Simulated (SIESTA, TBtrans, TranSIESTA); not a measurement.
# Green-function transport: 5 atomic layers of Si(001), Si-terminated, between Fe(100) leads, part 3 of 4

Aim: the magnetoresistance of 5 atomic layers of Si(001), Si-terminated, between Fe(100) leads. The current runs along the third cell vector; the first and last atoms are layers of the leads.

SIESTA 5.4.2, TranSIESTA 5.4.2 and TBtrans 5.4.2; LDA, numerical atomic orbitals (SZP), PseudoDojo norm-conserving files converted to PSML; Green functions with half-infinite leads (the session's first sound run).

So far. Step 2 (Bulk run of the lead): SIESTA lists orbital radii in bohr. The longest on the lead's atoms, 6.52 bohr, is 3.45 Å, so two such orbitals overlap up to 6.90 Å; the nearest atoms of layers two apart are 10.11 Å apart. The projectors of the pseudopotentials let the Hamiltonian reach a little farther than the overlap. Step 3 (The junction at zero bias, case parallel): The open region is not held to a fixed charge; it ends 0.0012 electron over neutrality, which is small.

## (4) T(E) at 0 V, case parallel

This step: LDA, numerical atomic orbitals (SZP), PseudoDojo norm-conserving files converted to PSML; open system by non-equilibrium Green functions (TBtrans 5.4.2).

With the Hamiltonian fixed, the transmission follows on an energy grid along the real axis; no further self-consistency is needed.

Contents of TBT.fdf:

```
TS.Voltage 0 eV
%block TBT.k
  12 0 0 0.0
  0 12 0 0.0
  0 0 1 0.0
%endblock TBT.k
%block TBT.Contour.line
  from -1.02 eV to 1.02 eV
  delta 0.04 eV
  method mid-rule
%endblock TBT.Contour.line
TBT.T.Bulk true
TBT.DOS.Gf true
TBT.T.Eig 0
TBT.Elecs.Eta 0.0001 eV
%include DEV.fdf
```

Run with:

```
> OMP_NUM_THREADS=1 mpirun -n 4 tbtrans TBT.fdf > parallel.tbt0.out
```

Output:

```text
[set-up: chosen lines alone; mixer, timer, moment and ruler lines and repeats of a warning are left out throughout]
                           *  WELCOME TO TBtrans  *
reinit: Reading from file TBT.fdf
reinit: System Label: DEV
tbt: Number of transport k-points = 74
tbt: Electronic temperature (reference)             =  300.0000 K
tbt: No applied bias
tbt:           >> Electrodes <<
tbt: >> Left
tbt:   Chemical shift                               =    0.000000 eV
tbt:   Electronic temperature                       =  300.000000 K
tbt:   Electrode self-energy imaginary Eta          =  0.1000E-03 eV
tbt: >> Right
tbt:   Chemical shift                               =    0.000000 eV
tbt:   Electronic temperature                       =  300.000000 K
tbt:   Electrode self-energy imaginary Eta          =  0.1000E-03 eV
ts:              >> TBtrans contour <<
 Left principal cell is perfect!
 Right principal cell is perfect!
Region (15): [A]-device
  [ 13 -- 27 ]
  [ 1 -- 12 ]
  [ 13 -- 18 ]
  [ 28 -- 39 ]
  [ 21 -- 27 ]
Region (3): [TRI] device region
tbt: [memory] sum of electrode and sparse: 12.678 MB
tbt: Estimated file size of DEV.TBT_UP.nc: 7.063 MB
[...]
Currents (ensure entire Fermi function window):
Left -> Right, V [V] / I [A]:  0.00000     V /  0.00000     A
Left -> Right, V [V] / P [W]:  0.00000     V /  0.00000     W
[...]
tbt: Estimated file size of DEV.TBT_DN.nc: 7.063 MB
[...]
Currents (ensure entire Fermi function window):
Left -> Right, V [V] / I [A]:  0.00000     V /  0.00000     A
Left -> Right, V [V] / P [W]:  0.00000     V /  0.00000     W
```

The job ended after 13 min (4 MPI ranks of Arm Neoverse V1, shared host; peak memory 0.27 GiB).

This step gave:

* transmission of spin up: 0.4862
* transmission of spin down: 0.2073
* open channels, spin up: 4.273
* open channels, spin down: 1.346
* conductance: 0.3552 G₀
* conductance per area: 1.72e14 S/m²

Each spin. Table of transmission by energy, zero at the Fermi level:

| energy (eV) | up | down |
| --- | --- | --- |
| -1.000 | 0.251 | 0.583 |
| -0.920 | 0.319 | 0.450 |
| -0.880 | 0.390 | 0.391 |
| -0.800 | 0.570 | 0.365 |
| -0.720 | 0.660 | 0.291 |
| -0.640 | 0.793 | 0.274 |
| -0.600 | 0.810 | 0.286 |
| -0.520 | 0.692 | 0.329 |
| -0.440 | 0.633 | 0.294 |
| -0.360 | 0.590 | 0.181 |
| -0.320 | 0.582 | 0.164 |
| -0.240 | 0.556 | 0.215 |
| -0.160 | 0.469 | 0.168 |
| -0.120 | 0.511 | 0.199 |
| -0.080 | 0.516 | 0.212 |
| -0.040 | 0.491 | 0.210 |
| 0.000 | 0.486 | 0.207 |
| 0.040 | 0.485 | 0.257 |
| 0.120 | 0.478 | 0.237 |
| 0.160 | 0.419 | 0.241 |
| 0.240 | 0.384 | 0.215 |
| 0.320 | 0.408 | 0.137 |
| 0.360 | 0.424 | 0.202 |
| 0.440 | 0.437 | 0.149 |
| 0.520 | 0.432 | 0.0955 |
| 0.600 | 0.416 | 0.0873 |
| 0.640 | 0.420 | 0.0839 |
| 0.720 | 0.438 | 0.0904 |
| 0.800 | 0.499 | 0.119 |
| 0.880 | 0.505 | 0.178 |
| 0.920 | 0.527 | 0.180 |
| 1.000 | 0.568 | 0.233 |

At the mean Fermi level; k in fractions of b1, b2. Transmission by k, spin up, the first 40 of 74 rows:

| k1 | k2 | weight | t |
| --- | --- | --- | --- |
| -0.4167 | 0 | 0.01389 | 0.4489 |
| -0.3333 | 0 | 0.01389 | 0.4754 |
| -0.25 | 0 | 0.01389 | 0.3367 |
| -0.1667 | 0 | 0.01389 | 1.096 |
| -0.08333 | 0 | 0.01389 | 0.5645 |
| 0 | 0 | 0.006944 | 0.8302 |
| 0.5 | 0 | 0.006944 | 0.4294 |
| -0.4167 | 0.08333 | 0.01389 | 0.3227 |
| -0.3333 | 0.08333 | 0.01389 | 0.436 |
| -0.25 | 0.08333 | 0.01389 | 0.5239 |
| -0.1667 | 0.08333 | 0.01389 | 0.9666 |
| -0.08333 | 0.08333 | 0.01389 | 1.422 |
| 0 | 0.08333 | 0.01389 | 0.5494 |
| 0.08333 | 0.08333 | 0.01389 | 1.422 |
| 0.1667 | 0.08333 | 0.01389 | 0.9666 |
| 0.25 | 0.08333 | 0.01389 | 0.5239 |
| 0.3333 | 0.08333 | 0.01389 | 0.436 |
| 0.4167 | 0.08333 | 0.01389 | 0.3227 |
| 0.5 | 0.08333 | 0.01389 | 0.3016 |
| -0.4167 | 0.1667 | 0.01389 | 0.1927 |
| -0.3333 | 0.1667 | 0.01389 | 0.2666 |
| -0.25 | 0.1667 | 0.01389 | 0.5165 |
| -0.1667 | 0.1667 | 0.01389 | 0.881 |
| -0.08333 | 0.1667 | 0.01389 | 0.9728 |
| 0 | 0.1667 | 0.01389 | 1.097 |
| 0.08333 | 0.1667 | 0.01389 | 0.9728 |
| 0.1667 | 0.1667 | 0.01389 | 0.881 |
| 0.25 | 0.1667 | 0.01389 | 0.5165 |
| 0.3333 | 0.1667 | 0.01389 | 0.2666 |
| 0.4167 | 0.1667 | 0.01389 | 0.1927 |
| 0.5 | 0.1667 | 0.01389 | 0.1004 |
| -0.4167 | 0.25 | 0.01389 | 0.1248 |
| -0.3333 | 0.25 | 0.01389 | 0.1783 |
| -0.25 | 0.25 | 0.01389 | 0.139 |
| -0.1667 | 0.25 | 0.01389 | 0.5155 |
| -0.08333 | 0.25 | 0.01389 | 0.5249 |
| 0 | 0.25 | 0.01389 | 0.337 |
| 0.08333 | 0.25 | 0.01389 | 0.5249 |
| 0.1667 | 0.25 | 0.01389 | 0.5155 |
| 0.25 | 0.25 | 0.01389 | 0.139 |

Mulliken DOS an atom, spin up over height of the atomic layer and energy from the Fermi level.

Values in states/eV, 22 rows by 10 columns, each cell a mean:
```
0.19 0.19 0.21 0.14 0.14 0.14 0.21 0.19 0.19 0.17
0.19 0.19 0.20 0.14 0.13 0.14 0.20 0.19 0.19 0.18
0.21 0.20 0.19 0.11 0.11 0.11 0.19 0.20 0.20 0.18
0.21 0.20 0.17 0.10 0.10 0.10 0.17 0.20 0.21 0.18
0.21 0.20 0.17 0.09 0.09 0.09 0.17 0.20 0.20 0.18
0.21 0.20 0.17 0.08 0.08 0.08 0.17 0.21 0.21 0.17
0.26 0.22 0.16 0.08 0.08 0.08 0.16 0.22 0.24 0.23
0.37 0.26 0.16 0.09 0.08 0.08 0.16 0.26 0.34 0.37
1.13 1.27 0.82 1.27 0.25 0.48 0.19 0.45 0.57 0.62
0.73 0.45 0.19 0.10 0.09 0.10 0.20 0.45 0.69 0.74
0.83 0.48 0.17 0.10 0.09 0.10 0.17 0.48 0.79 0.79
0.89 0.53 0.16 0.10 0.09 0.10 0.16 0.53 0.85 0.77
0.95 0.60 0.15 0.10 0.09 0.10 0.15 0.60 0.93 0.77
0.94 0.67 0.16 0.11 0.10 0.11 0.16 0.67 0.92 0.69
1.05 0.76 0.15 0.12 0.11 0.12 0.15 0.77 1.03 0.73
1.06 0.83 0.16 0.13 0.11 0.13 0.16 0.83 1.04 0.67
1.29 1.00 0.16 0.14 0.12 0.14 0.16 1.00 1.26 0.78
1.51 1.19 0.16 0.16 0.13 0.16 0.16 1.18 1.47 1.02
2.12 1.43 0.16 0.16 0.12 0.16 0.16 1.44 2.08 1.74
2.24 1.46 0.15 0.20 0.14 0.20 0.15 1.46 2.22 2.62
1.75 1.13 0.14 0.15 0.10 0.15 0.14 1.12 1.74 2.08
1.79 1.08 0.13 0.13 0.08 0.13 0.13 1.06 1.75 2.27
```
Columns: height of the atomic layer (Å) from 9.20 to 21.8 (not evenly spaced); rows upwards: energy from the Fermi level (eV) from -1 to 1.

At the mean Fermi level; k in fractions of b1, b2. Transmission by k, spin down, the first 40 of 74 rows:

| k1 | k2 | weight | t |
| --- | --- | --- | --- |
| -0.4167 | 0 | 0.01389 | 0.009517 |
| -0.3333 | 0 | 0.01389 | 0.2555 |
| -0.25 | 0 | 0.01389 | 0.8392 |
| -0.1667 | 0 | 0.01389 | 0.5211 |
| -0.08333 | 0 | 0.01389 | 0.3473 |
| 0 | 0 | 0.006944 | 0.741 |
| 0.5 | 0 | 0.006944 | 7.32e-7 |
| -0.4167 | 0.08333 | 0.01389 | 0.07173 |
| -0.3333 | 0.08333 | 0.01389 | 0.5502 |
| -0.25 | 0.08333 | 0.01389 | 0.4218 |
| -0.1667 | 0.08333 | 0.01389 | 0.1152 |
| -0.08333 | 0.08333 | 0.01389 | 0.1246 |
| 0 | 0.08333 | 0.01389 | 0.3517 |
| 0.08333 | 0.08333 | 0.01389 | 0.1246 |
| 0.1667 | 0.08333 | 0.01389 | 0.1152 |
| 0.25 | 0.08333 | 0.01389 | 0.4218 |
| 0.3333 | 0.08333 | 0.01389 | 0.5502 |
| 0.4167 | 0.08333 | 0.01389 | 0.07173 |
| 0.5 | 0.08333 | 0.01389 | 1.81e-6 |
| -0.4167 | 0.1667 | 0.01389 | 0.05488 |
| -0.3333 | 0.1667 | 0.01389 | 0.2171 |
| -0.25 | 0.1667 | 0.01389 | 0.2403 |
| -0.1667 | 0.1667 | 0.01389 | 0.8352 |
| -0.08333 | 0.1667 | 0.01389 | 0.1165 |
| 0 | 0.1667 | 0.01389 | 0.523 |
| 0.08333 | 0.1667 | 0.01389 | 0.1165 |
| 0.1667 | 0.1667 | 0.01389 | 0.8352 |
| 0.25 | 0.1667 | 0.01389 | 0.2403 |
| 0.3333 | 0.1667 | 0.01389 | 0.2171 |
| 0.4167 | 0.1667 | 0.01389 | 0.05488 |
| 0.5 | 0.1667 | 0.01389 | 6.46e-6 |
| -0.4167 | 0.25 | 0.01389 | 0.03424 |
| -0.3333 | 0.25 | 0.01389 | 0.009612 |
| -0.25 | 0.25 | 0.01389 | 0.4158 |
| -0.1667 | 0.25 | 0.01389 | 0.2374 |
| -0.08333 | 0.25 | 0.01389 | 0.4129 |
| 0 | 0.25 | 0.01389 | 0.8421 |
| 0.08333 | 0.25 | 0.01389 | 0.4129 |
| 0.1667 | 0.25 | 0.01389 | 0.2374 |
| 0.25 | 0.25 | 0.01389 | 0.4158 |

Mulliken DOS an atom, spin down over height of the atomic layer and energy from the Fermi level.

Ten even steps from '_' (0.05 states/eV) to '@' (1.92 states/eV), each cell a mean:
```
++==__________==++**
====__________====++
----__________----==
..::__________::..::
..::__________::..::
..--__________--....
__::__________::__..
..==..______..==....
..==..______..==....
..++..______..==__..
..**..______..++....
..@@..______..@@....
::%%..______..%%::..
::**..______..**::__
::::__________--::..
::--__________--::..
::--__________--::::
--==__________------
----__________--====
====__________======
++==..______..==++++
++==..______..==++++
```
Columns: height of the atomic layer (Å) from 9.20 to 21.8 (not evenly spaced); rows upwards: energy from the Fermi level (eV) from -1 to 1.

Each spin. The open channels of the lead by energy, zero at the Fermi level:

| energy (eV) | up | down |
| --- | --- | --- |
| -1.000 | 5.23 | 5.23 |
| -0.920 | 4.82 | 5.07 |
| -0.880 | 5.01 | 4.90 |
| -0.800 | 5.23 | 4.32 |
| -0.720 | 5.17 | 4.24 |
| -0.640 | 5.12 | 3.63 |
| -0.600 | 4.87 | 3.34 |
| -0.520 | 4.84 | 2.54 |
| -0.440 | 4.56 | 1.98 |
| -0.360 | 4.56 | 1.85 |
| -0.320 | 4.70 | 1.85 |
| -0.240 | 4.22 | 1.73 |
| -0.160 | 4.19 | 1.65 |
| -0.120 | 4.27 | 1.59 |
| -0.040 | 4.08 | 1.48 |
| 0.000 | 4.27 | 1.35 |
| 0.040 | 4.35 | 1.46 |
| 0.120 | 3.83 | 1.68 |
| 0.160 | 3.75 | 1.68 |
| 0.240 | 3.00 | 1.86 |
| 0.320 | 2.75 | 1.78 |
| 0.360 | 2.50 | 1.78 |
| 0.440 | 2.26 | 2.22 |
| 0.520 | 2.16 | 2.41 |
| 0.600 | 2.21 | 2.86 |
| 0.640 | 2.21 | 2.88 |
| 0.720 | 2.27 | 3.58 |
| 0.800 | 2.27 | 4.33 |
| 0.880 | 2.38 | 4.55 |
| 0.920 | 2.38 | 4.69 |
| 1.000 | 2.44 | 5.21 |

Each spin; device region. The density of states by energy, zero at the Fermi level; read off at these points; values in states/eV:

| energy (eV) | up | down |
| --- | --- | --- |
| -1.000 | 16.6 | 11.8 |
| -0.920 | 15.0 | 11.2 |
| -0.800 | 20.3 | 10.2 |
| -0.760 | 22.5 | 9.32 |
| -0.720 | 19.8 | 9.34 |
| -0.600 | 13.0 | 10.0 |
| -0.520 | 11.7 | 6.25 |
| -0.440 | 9.54 | 5.70 |
| -0.320 | 9.19 | 4.86 |
| -0.240 | 8.35 | 8.77 |
| -0.160 | 8.30 | 11.1 |
| -0.040 | 7.69 | 8.53 |
| 0.000 | 7.66 | 6.55 |
| 0.040 | 7.46 | 6.72 |
| 0.160 | 6.24 | 7.16 |
| 0.240 | 19.0 | 6.05 |
| 0.320 | 3.93 | 5.17 |
| 0.440 | 2.81 | 4.54 |
| 0.520 | 2.57 | 4.93 |
| 0.600 | 2.58 | 4.38 |
| 0.720 | 2.63 | 6.02 |
| 0.800 | 2.73 | 8.15 |
| 0.920 | 2.76 | 10.2 |
| 1.000 | 2.72 | 11.9 |

The conductance is 0.355 G0. By hand: With G0 = 2e²/h = 77.48 µS, G = 0.355 × 77.48 µS = 27.5 µS, a resistance of 36.3 kΩ a cell. Per area that is a resistance of 0.00582 Ω µm².

## (5) The second electrode, moments turned, case antiparallel

This step: LDA, numerical atomic orbitals (SZP), PseudoDojo norm-conserving files converted to PSML; periodic bulk run (SIESTA 5.4.2).

System of this step: principal layer of the right lead, moments turned. The cell holds 12 atoms: 12 Fe. Cell: a = 4.002 Å, b = 4.002 Å, c = 8.490 Å, α = 90.0°, β = 90.0°, γ = 90.0°. The structure's axis is c.

With opposed moments the two leads differ, so the upper one needs an electrode run of its own, started with the moments turned.

Contents of ELECR.fdf:

```
SystemLabel ELECR
NumberOfAtoms 12
NumberOfSpecies 2
%block ChemicalSpeciesLabel
  1 26 Fe
  2 14 Si
%endblock ChemicalSpeciesLabel
LatticeConstant 1.0 Ang
%block LatticeVectors
  4.002224 0.000000 0.000000
  0.000000 4.002224 0.000000
  0.000000 0.000000 8.490000
%endblock LatticeVectors
AtomicCoordinatesFormat Ang
%block AtomicCoordinatesAndAtomicSpecies
  0.000000 0.000000 0.707500 1
  2.001112 2.001112 0.707500 1
  2.001112 0.000000 2.122500 1
  0.000000 2.001112 2.122500 1
  0.000000 0.000000 3.537500 1
  2.001112 2.001112 3.537500 1
  2.001112 0.000000 4.952500 1
  0.000000 2.001112 4.952500 1
  0.000000 0.000000 6.367500 1
  2.001112 2.001112 6.367500 1
  2.001112 0.000000 7.782500 1
  0.000000 2.001112 7.782500 1
%endblock AtomicCoordinatesAndAtomicSpecies
%block DM.InitSpin
  1 -2.50
  2 -2.50
  3 -2.50
  4 -2.50
  5 -2.50
  6 -2.50
  7 -2.50
  8 -2.50
  9 -2.50
  10 -2.50
  11 -2.50
  12 -2.50
%endblock DM.InitSpin
XC.Functional LDA
XC.Authors PW92
PAO.BasisSize SZP
PAO.EnergyShift 0.01 Ry
PAO.SplitNorm 0.15
Mesh.Cutoff 300 Ry
ElectronicTemperature 300 K
Spin polarized
MaxSCFIterations 200
SCF.MustConverge true
SCF.DM.Tolerance 0.0001
SCF.H.Tolerance 0.001 eV
SCF.Mixer.Method Pulay
SCF.Mixer.Weight 0.05
SCF.Mixer.History 10
WriteMullikenPop 1
%block kgrid.MonkhorstPack
  6 0 0 0.0
  0 6 0 0.0
  0 0 12 0.0
%endblock kgrid.MonkhorstPack
Diag.ParallelOverK true
TS.HS.Save true
TS.DE.Save true
```

Run with:

```
> OMP_NUM_THREADS=1 mpirun -n 4 siesta ELECR.fdf > antiparallel.lead2.out
```

Output:

```text
[set-up: chosen lines alone; mixer, timer, moment and ruler lines and repeats of a warning are left out throughout]
                           *  WELCOME TO SIESTA  *
reinit: Reading from file ELECR.fdf
reinit: System Label: ELECR
Semicore shell(s) with  8 electrons included in the valence for Fe
# WARNING: This information might be incomplete!
siesta: System type = bulk
initatomlists: Number of atoms, orbitals, and projectors:     12   156   216
redata: Spin configuration                          = collinear
redata: Mesh Cutoff                                 =   300.0000 Ry
redata: Max. number of SCF Iter                     =      200
Total number of electrons:   192.000000
siesta: k-grid: Number of k-points = 240
Attempting to read DM from file... Failed...
InitMesh: MESH = 48 x 48 x 90 = 207360
InitMesh: Mesh cutoff (required, used) =   300.000   310.579 Ry
[...]
iscf     Eharris(eV)        E_KS(eV)     FreeEng(eV)     dDmax    Ef(eV) dHmax(eV)
   scf:    1   -40806.938077   -40867.228611   -40867.249603  0.892436 -2.426901  6.960410
   scf:    2   -40871.279369   -40869.283731   -40869.305394  0.015385 -2.649530  6.248592
   scf:    3   -40880.724214   -40877.762590   -40877.790825  0.115674 -4.573122  0.364078
   scf:    4   -40877.848478   -40877.817742   -40877.845313  0.006258 -4.458700  0.126141
   scf:    5   -40877.887997   -40877.854292   -40877.878682  0.013098 -4.366631  0.210946
   scf:    6   -40877.861074   -40877.857735   -40877.881958  0.000575 -4.373612  0.174552
   scf:    7   -40877.871518   -40877.867502   -40877.891647  0.003557 -4.425974  0.019985
   scf:    8   -40877.867088   -40877.867305   -40877.891555  0.000572 -4.422663  0.008174
   scf:    9   -40877.868154   -40877.867714   -40877.891779  0.000712 -4.419264  0.006958
   scf:   10   -40877.868104   -40877.867900   -40877.891835  0.000553 -4.416265  0.007622
   scf:   11   -40877.868057   -40877.867971   -40877.891778  0.000574 -4.412603  0.014798
   scf:   12   -40877.867874   -40877.867926   -40877.891849  0.000570 -4.417502  0.001415
   scf:   13   -40877.867915   -40877.867921   -40877.891849  0.000029 -4.417934  0.000384
SCF Convergence by DM+H criterion
max |DM_out - DM_in|         :     0.0000286142
max |H_out - H_in|      (eV) :     0.0003836321
SCF cycle converged after 13 iterations
[...]
siesta: E_KS(eV) =           -40877.8679
[...]
Max    0.000000    constrained
[...]
siesta: Final energy (eV):
siesta:  Band Struct. =   -6903.850997
siesta:       Kinetic =   18905.332586
siesta:       Hartree =   10071.047358
siesta:         Edftu =       0.000000
siesta:       Eso     =       0.000000
siesta:    Ext. field =       0.000000
siesta:         Exch. =   -5308.667471
siesta:         Corr. =    -443.496560
siesta:     Bulk bias =       0.000000
siesta:   Exch.-corr. =   -5752.164031
siesta:  Ion-electron =  -40140.818307
siesta:       Ion-ion =  -23961.265527
siesta:       Ekinion =       0.000000
siesta: D3 dispersion =       0.000000
siesta:         Total =  -40877.867921
siesta:         Fermi =      -4.417934
[...]
WARNING: BASIS_ENTHALPY and BASIS_HARRIS_ENTHALPY files are deprecated. They will be removed in future releases.
[...]
Mulliken Atomic Populations:
Atom #   charge [q] valence [e]      Sz [e]  Species
     1     0.000000   16.000000   -2.106600  Fe
     2     0.000000   16.000000   -2.106600  Fe
     3     0.000000   16.000000   -2.106600  Fe
     4     0.000000   16.000000   -2.106600  Fe
     5     0.000000   16.000000   -2.106600  Fe
     6     0.000000   16.000000   -2.106600  Fe
     7    -0.000000   16.000000   -2.106600  Fe
     8    -0.000000   16.000000   -2.106600  Fe
     9    -0.000000   16.000000   -2.106600  Fe
    10    -0.000000   16.000000   -2.106600  Fe
    11    -0.000000   16.000000   -2.106600  Fe
    12    -0.000000   16.000000   -2.106600  Fe
-------------------------------------------
 Total    -0.000000              -25.279204
[...]
Job completed
Job completed
```

Wall time 48 s (4 MPI ranks); peak memory 0.82 GiB.

Numbers from this step:

- orbitals: 156

Mulliken moment by atom:

| atom | Mulliken moment (μB) |
| --- | --- |
| Fe1 | -2.11 |
| Fe2 | -2.11 |
| Fe3 | -2.11 |
| Fe4 | -2.11 |
| Fe5 | -2.11 |
| Fe6 | -2.11 |
| Fe7 | -2.11 |
| Fe8 | -2.11 |
| Fe9 | -2.11 |
| Fe10 | -2.11 |
| Fe11 | -2.11 |
| Fe12 | -2.11 |

(Continued in part 4 of 4.)

[Logs are printed without paths, hosts, clocks, repeated set-up lines and the standing remarks that a program may print on its own settings, such as how far it seeks lower states.]

[Hosts, paths, dates, database ids (printed as entryN), source tags and the programs' standing remarks are cut or masked in the printed files.]

[The hand estimate by Mott's formula is printed only where it lies within 25 % of the full integral.]
